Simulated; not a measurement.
# Calculated records

## linear Y chain under tension and compression

The cell holds 1 atom: 1 Y. Its edges and angles: a = 7.500 Å, b = 7.500 Å, c = 2.988 Å, α = 90.0°, β = 90.0°, γ = 90.0°. Vacuum lies along a and b. The structure's axis is c.

```yaml
method: DFT PBE, plane waves, PAW; relaxation of a chain's period (and 2 further levels or steps)
program: unnamed code
settings_of_one_run: cutoff 420 eV, 1×1×23 k-mesh, Fermi-Dirac occupations, smearing width 0.05 eV, collinear spin, starting moments 1 μB
cost: 11 runs, 4 min in all on 4 threads of Arm Neoverse V2, shared host (the runs of this entry)
notes: In doubt: warnings of the run leave room for a lower electronic state (in some of the runs), so energies may not be the lowest and differences between runs may mislead. Values taken over the cell’s volume include its vacuum. The program’s warnings: earlier solves read negative, magnetization residual over threshold and negative readings unjudged. No search over magnetic orders was made; another may lie lower. For the perfect chain only parallel moments were started; its antiparallel and spiral orders were not tested. The lead’s cell of one atom keeps the chain straight and evenly spaced; a zigzag or dimerised form may lie lower.
relaxed_cell_length: 2.988 Å
conductance_at_period_x_0p88: 4.00 G₀
conductance_at_period_x_1p0: 4.00 G₀
conductance_at_period_x_1p13: 2.52 G₀
conductance_at_period_x_1p3: 2.12 G₀
absolute_moment_at_period_x_0p88: 0 μB
absolute_moment_at_period_x_1p0: 0 μB
absolute_moment_at_period_x_1p3: 1.38 μB
```

In these runs no moment survives at the shortest period, and one is present from a factor of 1.08 on: longer bonds narrow the bands, which favours exchange splitting. The conductance goes from 4.00 G₀ at the shortest period to 2.12 G₀ at the longest, while the magnetic state changes too.

[Logs are printed without paths, hosts, clocks, repeated set-up lines and the standing remarks that a program may print on its own settings, such as how far it seeks lower states.]

[Hosts, paths, dates, database ids (printed as entryN), source tags and the programs' standing remarks are cut or masked in the printed files.]
